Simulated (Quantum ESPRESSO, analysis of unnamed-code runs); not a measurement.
# Vibrations at Al_Si in Si (Fd-3m) from displaced atoms (Quantum ESPRESSO)

Aim: the highest vibrational modes at Al_Si in Si (Fd-3m), charge −1, from forces under small displacements. Model: a cell of 64 host atoms with 1 Si taken out and 1 Al put in.

Method: Quantum ESPRESSO plane-wave DFT, PBE, GBRV 1.5 PBE potentials; relaxation and finite-displacement force constants of a defect supercell, in Quantum ESPRESSO 7.5.

## Step 1: The structure

The cell holds 64 atoms: 63 Si and 1 Al. Cell: a = 10.936 Å, b = 10.936 Å, c = 10.936 Å, α = 90.0°, β = 90.0°, γ = 90.0°. It derives from Si. Nearest the centre at fractional (0.500, 0.500, 0.500): Al57 at 0.04 Å, Si16 at 2.35 Å, Si23 at 2.36 Å, Si38 at 2.38 Å, Si61 at 2.40 Å, Si59 at 3.84 Å, Si50 at 3.84 Å, Si27 at 3.85 Å. The cell carries charge −1.

The host's cell was relaxed beforehand at this level; the supercell's shortest repeat is 10.9 Å, and it is sampled at the zone centre.

## Step 2: Relaxation

Harmonic modes want a structure without forces; the start is slightly displaced and has no symmetry.

pw.in

```
&CONTROL
  calculation = 'relax'
  prefix = 'pwscf'
  outdir = './tmp'
  pseudo_dir = './pseudo'
  tprnfor = .true.
  disk_io = 'low'
  nstep = 90
  forc_conv_thr = 0.00047
  etot_conv_thr = 0.0001
/
&SYSTEM
  ibrav = 0
  nat = 64
  ntyp = 2
  ecutwfc = 45
  ecutrho = 360
  nbnd = 136
  occupations = 'smearing'
  smearing = 'fd'
  degauss = 0.00073499
  tot_charge = -1
  nosym = .true.
/
&ELECTRONS
  conv_thr = 6d-08
  electron_maxstep = 100
  mixing_beta = 0.5
/
&IONS
  ion_dynamics = 'bfgs'
/
ATOMIC_SPECIES
Si    28.0850 si_pbe_v1.uspp.F.UPF
Al    26.9815 al_pbe_v1.uspp.F.UPF
CELL_PARAMETERS angstrom
  10.9364689377    0.0000000000    0.0000000000
   0.0000000000   10.9364689377    0.0000000000
   0.0000000000    0.0000000000   10.9364689377
ATOMIC_POSITIONS crystal
Si    -0.0010998954   -0.0018164350   -0.0003406423
Si     0.0005766650    0.2515581536    0.2501504687
Si     0.2492420122   -0.0010763717    0.2510269482
Si     0.2522421995    0.2503741182   -0.0016915816
Si     0.1236856838    0.1271945188    0.1252782650
Si     0.1226242768    0.3748852058    0.3734045683
Si     0.3741368950    0.1243306718    0.3740216494
Si     0.3757589906    0.3749134739    0.1241915609
Si     0.0005618420    0.0011381946    0.4977464984
Si    -0.0003521202    0.2486548482    0.7497625076
Si     0.2482314876    0.0000283781    0.7499480375
Si     0.2495825832    0.2485627082    0.4994566020
Si     0.1235031793    0.1231412528    0.6253083066
Si     0.1234784624    0.3766051288    0.8759828414
Si     0.3722598788    0.1253732405    0.8734889319
Si     0.3750453399    0.3750598438    0.6222727535
Si    -0.0003201525    0.4996491692    0.0013194394
Si    -0.0016204227    0.7510122672    0.2484926953
Si     0.2495456154    0.4988472424    0.2519870188
Si     0.2507793371    0.7533352618    0.0008804255
Si     0.1261589564    0.6261530452    0.1241679972
Si     0.1249039519    0.8768521365    0.3744561077
Si     0.3752589495    0.6249708908    0.3758355757
Si     0.3744995065    0.8747910269    0.1253324402
Si     0.0001413022    0.4988136398    0.5012286183
Si    -0.0017809421    0.7483526005    0.7482409883
Si     0.2513262584    0.4995054048    0.7486681674
Si     0.2484418809    0.7505776057    0.4985532250
Si     0.1232552711    0.6258421270    0.6233586461
Si     0.1245577574    0.8749907262    0.8743891968
Si     0.3749258070    0.6268362053    0.8742910498
Si     0.3732727874    0.8724807970    0.6247191514
Si     0.4995168591    0.0003635875   -0.0006367383
Si     0.4993435197    0.2490106737    0.2492871194
Si     0.7502197602   -0.0005216758    0.2501377618
Si     0.7526075883    0.2506571383   -0.0021616984
Si     0.6273776361    0.1254770420    0.1237087972
Si     0.6262440701    0.3750242157    0.3741561922
Si     0.8741311059    0.1236374508    0.3750659980
Si     0.8764659439    0.3745541722    0.1255771846
Si     0.5025725571   -0.0016658813    0.5003532068
Si     0.4995797040    0.2485471690    0.7485929912
Si     0.7499790355    0.0005950688    0.7492708938
Si     0.7500745998    0.2509905510    0.5004067509
Si     0.6261914314    0.1256328308    0.6256693280
Si     0.6275053343    0.3758547163    0.8751775772
Si     0.8759737290    0.1237393687    0.8745368183
Si     0.8760879483    0.3758651605    0.6271236677
Si     0.5000143644    0.4979943328    0.0026707618
Si     0.5014989657    0.7485478803    0.2518870218
Si     0.7500444423    0.4975120917    0.2494234603
Si     0.7493020089    0.7521819403   -0.0010863680
Si     0.6246521491    0.6246204065    0.1244802169
Si     0.6237462945    0.8753004904    0.3764768999
Si     0.8758558215    0.6237278813    0.3734229612
Si     0.8751631791    0.8740308844    0.1241356913
Al     0.4976962017    0.5026752121    0.5012571962
Si     0.4986642297    0.7512456629    0.7518412988
Si     0.7467225893    0.4992470905    0.7494678723
Si     0.7508891185    0.7498334031    0.4996839501
Si     0.6249199403    0.6275419435    0.6279625382
Si     0.6242801702    0.8737296028    0.8786929924
Si     0.8736562235    0.6242135460    0.8750501737
Si     0.8756628002    0.8764113818    0.6255362479
K_POINTS gamma
```

Run with:

```
$ OMP_NUM_THREADS=1 mpirun -n 4 pw.x -in pw.in > pw.out
```

Output:

```text
[shortened: banners, details of potentials and solvers, and blank lines are left out]
     gamma-point specific algorithms are used
     bravais-lattice index     =            0
     lattice parameter (alat)  =      20.6669  a.u.
     unit-cell volume          =    8827.3017 (a.u.)^3
     number of atoms/cell      =           64
     number of atomic types    =            2
     number of electrons       =       256.00
     number of Kohn-Sham states=          136
     kinetic-energy cutoff     =      45.0000  Ry
     charge density cutoff     =     360.0000  Ry
     scf convergence threshold =      6.0E-08
     mixing beta               =       0.5000
     number of iterations used =            8  plain     mixing
     energy convergence thresh.=      1.0E-04
     force convergence thresh. =      4.7E-04
     Exchange-correlation= SLA  PW   PBE  PBE
                           (   1   4   3   4   0   0   0)
     nstep                     =           90
     crystal axes: (cart. coord. in units of alat)
               a(1) = (   1.000000   0.000000   0.000000 )
               a(2) = (   0.000000   1.000000   0.000000 )
               a(3) = (   0.000000   0.000000   1.000000 )
     PseudoPot. # 1 for Si read from file:
     si_pbe_v1.uspp.F.UPF
     Pseudo is Ultrasoft + core correction, Zval =  4.0
[...]
PseudoPot. # 2 for Al read from file:
     al_pbe_v1.uspp.F.UPF
     Pseudo is Ultrasoft + core correction, Zval =  3.0
[...]
atomic species   valence    mass     pseudopotential
     Si                4.00    28.08500     Si( 1.00)
     Al                3.00    26.98150     Al( 1.00)
     No symmetry found
     site n.     atom                  positions (alat units)
         1        Si     tau(   1) = (  -0.0010999  -0.0018164  -0.0003406  )
         2        Si     tau(   2) = (   0.0005767   0.2515582   0.2501505  )
         3        Si     tau(   3) = (   0.2492420  -0.0010764   0.2510269  )
         4        Si     tau(   4) = (   0.2522422   0.2503741  -0.0016916  )
[...]
number of k points=     1  Fermi-Dirac smearing, width (Ry)=  0.0007
                       cart. coord. in units 2pi/alat
        k(    1) = (   0.0000000   0.0000000   0.0000000), wk =   2.0000000
     Dense  grid:   509179 G-vectors     FFT dimensions: ( 125, 125, 125)
     Smooth grid:   180047 G-vectors     FFT dimensions: (  90,  90,  90)
     starting charge     254.9553, renormalised to     256.0000
     Self-consistent Calculation
     iteration #  1     ecut=    45.00 Ry     beta= 0.50
     total energy              =    -610.23693740 Ry
     estimated scf accuracy    <       1.99138646 Ry
     iteration #  2     ecut=    45.00 Ry     beta= 0.50
     total energy              =    -610.21465900 Ry
     estimated scf accuracy    <       0.43518239 Ry
     iteration #  3     ecut=    45.00 Ry     beta= 0.50
     total energy              =    -610.21747065 Ry
     estimated scf accuracy    <       0.34478844 Ry
[...]
estimated scf accuracy    <       0.00000022 Ry
[... 90 further cycles ...]
     iteration #  5     ecut=    45.00 Ry     beta= 0.50
     total energy              =    -610.30160994 Ry
     estimated scf accuracy    <       0.00000002 Ry
     iteration #  6     ecut=    45.00 Ry     beta= 0.50
     total energy              =    -610.30160994 Ry
     estimated scf accuracy    <          1.6E-09 Ry
     iteration #  7     ecut=    45.00 Ry     beta= 0.50
     End of self-consistent calculation
          k = 0.0000 0.0000 0.0000 ( 22513 PWs)   bands (ev):
    -5.8251  -4.8041  -4.8040  -4.7721  -4.7720  -4.7719  -4.6330  -3.8706
    -3.8703  -3.8475  -3.8470  -3.8466  -3.8350  -3.8346  -3.8345  -3.8002
    -3.7998  -3.7997  -3.7015  -3.5360  -3.5359  -3.5358  -3.0686  -1.7708
    -1.7703  -1.7700  -1.7698  -1.7693  -1.7692  -1.6344  -1.6343  -1.6340
[...]
the Fermi energy is     6.3963 ev
!    total energy              =    -610.30160994 Ry
     estimated scf accuracy    <          5.1E-10 Ry
     smearing contrib. (-TS)   =      -0.00000000 Ry
     internal energy E=F+TS    =    -610.30160994 Ry
     The total energy is F=E-TS. E is the sum of the following terms:
     one-electron contribution =     158.13893517 Ry
     hartree contribution      =      37.39308317 Ry
     xc contribution           =    -276.28126179 Ry
     ewald contribution        =    -529.55236649 Ry
     convergence has been achieved in   7 iterations
     Forces acting on atoms (cartesian axes, Ry/au):
     atom    1 type  1   force =    -0.00007275    0.00002279   -0.00006050
     atom    2 type  1   force =     0.00016681    0.00018356    0.00016318
     atom    3 type  1   force =    -0.00006664   -0.00006846    0.00018153
     atom    4 type  1   force =    -0.00004041   -0.00014139   -0.00013188
[...]
Total force =     0.002895     Total SCF correction =     0.000041
     Energy error            =      1.8E-05 Ry
     Gradient error          =      5.4E-04 Ry/Bohr
     number of scf cycles    =  13
     number of bfgs steps    =  12
     energy             old  =    -610.3015917868 Ry
     energy             new  =    -610.3016099435 Ry
     CASE: energy            _new < energy            _old
     new trust radius        =       0.0025247013 bohr
     new conv_thr            =       0.0000000006 Ry
ATOMIC_POSITIONS (crystal)
Si              -0.0001090329       -0.0001734570       -0.0000451489
Si               0.0000159914        0.2500021360        0.2499278464
Si               0.2501296459        0.0000426098        0.2499868172
Si               0.2499829073        0.2503250317       -0.0000620110
[...]
Self-consistent Calculation
     iteration #  1     ecut=    45.00 Ry     beta= 0.50
     total energy              =    -610.30162290 Ry
     estimated scf accuracy    <       0.00000421 Ry
     iteration #  2     ecut=    45.00 Ry     beta= 0.50
     total energy              =    -610.30162323 Ry
     estimated scf accuracy    <       0.00000152 Ry
     iteration #  3     ecut=    45.00 Ry     beta= 0.50
     total energy              =    -610.30162350 Ry
     estimated scf accuracy    <       0.00000048 Ry
[...]
estimated scf accuracy    <       0.00000014 Ry
     iteration #  5     ecut=    45.00 Ry     beta= 0.50
     total energy              =    -610.30162356 Ry
     estimated scf accuracy    <       0.00000001 Ry
     iteration #  6     ecut=    45.00 Ry     beta= 0.50
     total energy              =    -610.30162356 Ry
     estimated scf accuracy    <          1.3E-09 Ry
     iteration #  7     ecut=    45.00 Ry     beta= 0.50
     End of self-consistent calculation
          k = 0.0000 0.0000 0.0000 ( 22513 PWs)   bands (ev):
    -5.8249  -4.8037  -4.8032  -4.7724  -4.7719  -4.7717  -4.6339  -3.8699
    -3.8696  -3.8471  -3.8466  -3.8458  -3.8350  -3.8346  -3.8342  -3.8010
    -3.8002  -3.8000  -3.7022  -3.5364  -3.5360  -3.5357  -3.0691  -1.7707
    -1.7703  -1.7700  -1.7698  -1.7693  -1.7691  -1.6338  -1.6336  -1.6334
[...]
the Fermi energy is     6.3964 ev
!    total energy              =    -610.30162356 Ry
     estimated scf accuracy    <          2.6E-10 Ry
     smearing contrib. (-TS)   =      -0.00000000 Ry
     internal energy E=F+TS    =    -610.30162356 Ry
     The total energy is F=E-TS. E is the sum of the following terms:
     one-electron contribution =     158.14174467 Ry
     hartree contribution      =      37.39179411 Ry
     xc contribution           =    -276.28134324 Ry
     ewald contribution        =    -529.55381909 Ry
     convergence has been achieved in   7 iterations
     Forces acting on atoms (cartesian axes, Ry/au):
     atom    1 type  1   force =    -0.00009650   -0.00014144   -0.00003413
     atom    2 type  1   force =     0.00009502    0.00029627    0.00025261
     atom    3 type  1   force =    -0.00002404   -0.00000092    0.00016664
     atom    4 type  1   force =     0.00015902    0.00013123   -0.00015182
[...]
Total force =     0.002591     Total SCF correction =     0.000027
     Energy error            =      1.4E-05 Ry
     Gradient error          =      4.6E-04 Ry/Bohr
     bfgs converged in  14 scf cycles and  13 bfgs steps
     (criteria: energy <  1.0E-04 Ry, force <  4.7E-04 Ry/Bohr)
     End of BFGS Geometry Optimization
     Final energy             =    -610.3016235575 Ry
Begin final coordinates
ATOMIC_POSITIONS (crystal)
Si              -0.0001090329       -0.0001734570       -0.0000451489
Si               0.0000159914        0.2500021360        0.2499278464
Si               0.2501296459        0.0000426098        0.2499868172
Si               0.2499829073        0.2503250317       -0.0000620110
[...]
End final coordinates
   JOB DONE.
```

Run time: 8.7 min. Hardware: 4 MPI ranks of Arm Neoverse V2, shared host; peak memory 3.6 GiB; 35 min of CPU time.

Step by step:

| step | energy less that of the first step (eV) |
| --- | --- |
| 0 | 0.0000 |
| 1 | -0.1851 |
| 2 | -0.2838 |
| 3 | -0.3093 |
| 4 | -0.3155 |
| 5 | -0.3219 |
| 6 | -0.3254 |
| 7 | -0.3267 |
| 8 | -0.3281 |
| 9 | -0.3290 |
| 10 | -0.3294 |
| 11 | -0.3297 |
| 12 | -0.3299 |
| 13 | -0.3301 |

The atoms that moved most (Å):

| atom | dx | dy | dz | length |
| --- | --- | --- | --- | --- |
| Si16 | -0.030 | -0.030 | 0.058 | 0.073 |
| Si23 | -0.038 | 0.031 | -0.041 | 0.064 |
| Si50 | -0.037 | 0.023 | -0.030 | 0.053 |
| Si59 | 0.040 | 0.025 | 0.014 | 0.049 |
| Si19 | -0.006 | 0.028 | -0.031 | 0.043 |
| Si20 | -0.004 | -0.040 | -0.013 | 0.042 |
| Si62 | 0.000 | 0.025 | -0.032 | 0.041 |
| Si15 | 0.029 | -0.013 | 0.022 | 0.039 |

From the first step to the last the energy fell by 0.330 eV, and the largest move was 0.07 Å (Si16).

## Step 3: Displaced atoms

Forces at +u and −u give one row of force constants by a central difference; the threshold is tighter, since small differences of forces are read.

5 atoms, those nearest to the centre (Si16, Si23, Si38, Al57 and Si61) are moved by ±0.015 Å along x, y and z, one at a time: 30 runs. The first:

pw.in

```
&CONTROL
  calculation = 'scf'
  prefix = 'pwscf'
  outdir = './tmp'
  pseudo_dir = './pseudo'
  tprnfor = .true.
  disk_io = 'low'
/
&SYSTEM
  ibrav = 0
  nat = 64
  ntyp = 2
  ecutwfc = 45
  ecutrho = 360
  nbnd = 136
  occupations = 'smearing'
  smearing = 'fd'
  degauss = 0.00073499
  tot_charge = -1
  nosym = .true.
/
&ELECTRONS
  conv_thr = 1d-09
  electron_maxstep = 100
  mixing_beta = 0.5
  startingpot = 'file'
  startingwfc = 'file'
/
ATOMIC_SPECIES
Si    28.0850 si_pbe_v1.uspp.F.UPF
Al    26.9815 al_pbe_v1.uspp.F.UPF
CELL_PARAMETERS angstrom
  10.9364689377    0.0000000000    0.0000000000
   0.0000000000   10.9364689377    0.0000000000
   0.0000000000    0.0000000000   10.9364689377
ATOMIC_POSITIONS crystal
Si    -0.0001090329   -0.0001734570   -0.0000451489
Si     0.0000159914    0.2500021360    0.2499278464
[... 13 atom lines left out ...]
Si     0.3736377471    0.3722761948    0.6276197834
[... 6 atom lines left out ...]
Si     0.3717760220    0.6277969786    0.3720901348
[... 14 atom lines left out ...]
Si     0.6274952857    0.3726251279    0.3724030390
[... 18 atom lines left out ...]
Al     0.4998823910    0.5005544244    0.5001197298
[... 1 atom line left out ...]
Si     0.7503723943    0.5015403857    0.7507556240
[... 1 atom line left out ...]
Si     0.6277014696    0.6280956420    0.6278981484
[... 2 atom lines left out ...]
Si     0.8757099680    0.8757226942    0.6244792206
K_POINTS gamma
```

Output:

```text
[shortened: banners, details of potentials and solvers, and blank lines are left out]
[banner, memory and clock lines left out]
     gamma-point specific algorithms are used
     bravais-lattice index     =            0
     lattice parameter (alat)  =      20.6669  a.u.
     unit-cell volume          =    8827.3017 (a.u.)^3
     number of atoms/cell      =           64
     number of atomic types    =            2
     number of electrons       =       256.00
     number of Kohn-Sham states=          136
     kinetic-energy cutoff     =      45.0000  Ry
     charge density cutoff     =     360.0000  Ry
     scf convergence threshold =      1.0E-09
     mixing beta               =       0.5000
     number of iterations used =            8  plain     mixing
     Exchange-correlation= SLA  PW   PBE  PBE
                           (   1   4   3   4   0   0   0)
     crystal axes: (cart. coord. in units of alat)
               a(1) = (   1.000000   0.000000   0.000000 )
[...]
The initial density is read from file :
     ./tmp/pwscf.save/charge-density
     Self-consistent Calculation
     iteration #  1     ecut=    45.00 Ry     beta= 0.50
     total energy              =    -610.30018069 Ry
     estimated scf accuracy    <       0.00356250 Ry
     iteration #  2     ecut=    45.00 Ry     beta= 0.50
[...]
total energy              =    -610.30151732 Ry
     estimated scf accuracy    <          2.9E-09 Ry
     iteration # 11     ecut=    45.00 Ry     beta= 0.50
[...]
k = 0.0000 0.0000 0.0000 ( 22513 PWs)   bands (ev):
    -5.8247  -4.8037  -4.8031  -4.7729  -4.7715  -4.7702  -4.6338  -3.8700
[...]
the Fermi energy is     6.3980 ev
!    total energy              =    -610.30151732 Ry
     estimated scf accuracy    <          3.4E-10 Ry
[...]
convergence has been achieved in  11 iterations
     Forces acting on atoms (cartesian axes, Ry/au):
     atom    1 type  1   force =    -0.00010752   -0.00011753   -0.00005844
[...]
Total force =     0.009323     Total SCF correction =     0.000035
```

The job ended after 45 s (4 MPI ranks; peak memory 2.8 GiB).

Force on Al57 when it is itself moved (eV/Å):

| move | Fx | Fy | Fz |
| --- | --- | --- | --- |
| −x | 0.1605 | -0.0069 | -0.0020 |
| +x | -0.1808 | -0.0074 | -0.0030 |
| −y | -0.0100 | 0.1634 | -0.0021 |
| +y | -0.0104 | -0.1777 | -0.0029 |
| −z | -0.0097 | -0.0067 | 0.1681 |
| +z | -0.0107 | -0.0076 | -0.1731 |

The 30 runs took 23 min together.

## Step 4: The modes

The force constants among the moved atoms are symmetrised, corrected on the diagonal by the sum over all atoms, weighted by the masses and diagonalised.

Frequencies (cm⁻¹): 183, 183, 183, 343, 343, 343, 356, 357, 357, 358, 358, 358, 446, 447, 447.

The highest, neighbours within 1.3 cm⁻¹ together:

| mode (cm⁻¹) | modes | mostly on | share |
| --- | --- | --- | --- |
| 447 | 3 | Al57 and 4 Si | 1.00 |
| 357 | 6 | 4 Si atoms | 1.00 |
| 343 | 3 | 4 Si atoms | 1.00 |

## Step 5: What came out

* atoms displaced: 5
* highest modes: 447 (3 modes), 357 (6 modes), 343 (3 modes) cm⁻¹
* highest mode lies on: Al57 and 4 Si, share 1.00

In words: The highest mode lies at 447 cm⁻¹, with a share of 1.00 on Al57 and 4 Si. In the relaxed cell the nearest neighbours of Al57 are Si61 at 2.42 Å, Si38 at 2.42 Å and Si23 at 2.42 Å. The host's spectrum isn't part of this session; modes inside it are discrete here only because the other atoms are held. The runs told in this session's steps took 32 min of wall time together, on 4 MPI ranks. Limits: harmonic modes at zero temperature, one cell at the zone centre, and PBE's own bond lengths, which move frequencies by a few per cent; hydrogen in a bridge or a short hydrogen bond is strongly anharmonic, and modes on the outer displaced atoms depend on the cut.

[Logs are printed without paths, hosts, clocks, repeated set-up lines and the standing remarks that a program may print on its own settings, such as how far it seeks lower states.]

[Hosts, paths, dates, database ids (printed as entryN), source tags and the programs' standing remarks are cut or masked in the printed files.]
